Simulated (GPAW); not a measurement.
**1T-SnSTe monolayer: work function by functional and basis**

The cell holds 3 atoms: 1 Te, 1 Sn and 1 S. Its edges and angles: a = 3.883 Å, b = 3.883 Å, c = 19.316 Å, α = 90.0°, β = 90.0°, γ = 120.0°. Vacuum lies along c.

```
Te Sn S
1.0
     3.88310    0.00000    0.00000
    -1.94155    3.36287    0.00000
     0.00000    0.00000   19.31570
Te Sn S
1 1 1
Direct
  0.66667 0.33333 0.41417
  0.00000 0.00000 0.51230
  0.33333 0.66666 0.58583
```

```yaml
method: GPAW, PAW setups; slab in vacuum (and 2 further levels or steps)
program: GPAW 26.7.0
settings_of_one_run: mode pw, cutoff 400 eV, PBE, k mesh (9, 9), fermi-dirac smearing, smearing width 0.05 eV, nbands 200, dipole on, probe 5.8 Å, vac 8 Å
cost: 9 runs, 15 min in all on 1 thread of Arm Neoverse V2, shared host (the runs of this entry)
notes: The relaxation of atoms and cell ran in a fully periodic cell without the dipole layer, so the atoms of this polar layer felt a small spurious field. The layer’s cell and atoms come from the relaxation; spin-orbit coupling and temperature are left out.
work_function_upper_and_lower_face: 5.513 and 4.815 eV
dipole_along_the_normal: -0.0507 e Å
```

With plane waves and PBE the work function is 5.51 eV on the upper face and 4.82 eV on the lower. The two faces differ by 0.70 eV, the step that the slab's dipole makes (e p/(ε0 A) gives 0.70 eV), so the dipole layer is needed.

[Logs are printed without paths, hosts, clocks, repeated set-up lines and the standing remarks that a program may print on its own settings, such as how far it seeks lower states.]

[Hosts, paths, dates, database ids (printed as entryN), source tags and the programs' standing remarks are cut or masked in the printed files.]
